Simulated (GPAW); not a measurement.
Records of electronic-structure calculations.

```
! title: zinc-blende (ZnS)₁₋ₓ(CdS)ₓ at x = 0.75: the S K absorption edge
! method: X-ray absorption from dipole matrix elements to empty bands, plane-wave PAW PBE (and 2 further levels or steps)
! program: GPAW 26.7.0
! settings of one run: absorber element S, edge K, core hole XCH, cutoff 400 eV, 3×3×3 k-mesh, smearing width 0.04 eV, charge keyword -1 e, hole distance 8.086 Å, k mesh spectrum 4×4×4, empty bands 191, core width tabulated 0.59 eV
! cost: 6 runs, 31 min in all on 4 MPI ranks of Arm Neoverse V1, shared host (the runs of this entry)
! absorber and edge: S K, atom 2 of the ground-state input (counted from 1)
! surroundings: 1 Zn at 2.35 Å, 1 Cd at 2.51 Å and 2 Cd at 2.52 Å (distorted tetrahedral)
! highest intensity below 16 eV: 3.1 eV above the zero, height 1.95
! photon energy of the zero, with the added terms: 2466.8 eV (raw 2483.8 eV; uncertain by a few eV)
CELL_PARAMETERS angstrom
0.00000 5.71750 5.71750
5.71750 0.00000 5.71750
5.71750 5.71750 0.00000
ATOMIC_POSITIONS crystal
Cd 0.99611 0.00002 0.00249
S 0.14352 0.11803 0.11853
Cd 0.99636 0.00292 0.49813
S 0.12610 0.12403 0.62439
Cd 0.99580 0.49925 0.00488
S 0.14358 0.61849 0.11931
Cd 0.99892 0.50116 0.49909
S 0.12416 0.62546 0.62661
Zn 0.49948 0.99888 0.00049
S 0.61199 0.13770 0.11126
Cd 0.50461 0.99808 0.49500
S 0.61688 0.11775 0.64450
Zn 0.49932 0.50005 0.00045
S 0.61160 0.63690 0.11342
Cd 0.50230 0.49908 0.49777
S 0.61888 0.61709 0.64456
```

[Logs are printed without paths, hosts, clocks, repeated set-up lines and the standing remarks that a program may print on its own settings, such as how far it seeks lower states.]

[Hosts, paths, dates, database ids (printed as entryN), source tags and the programs' standing remarks are cut or masked in the printed files.]

[Lists of maxima count a maximum above −3 eV only where it reaches 4 % of the highest in the window and stands out from its surroundings by 2 % of it (1.5 % where it reaches 55 %); shoulders and weaker maxima are passed over, and of the rest the first, up to two pre-edge ones and the few strongest are named.]
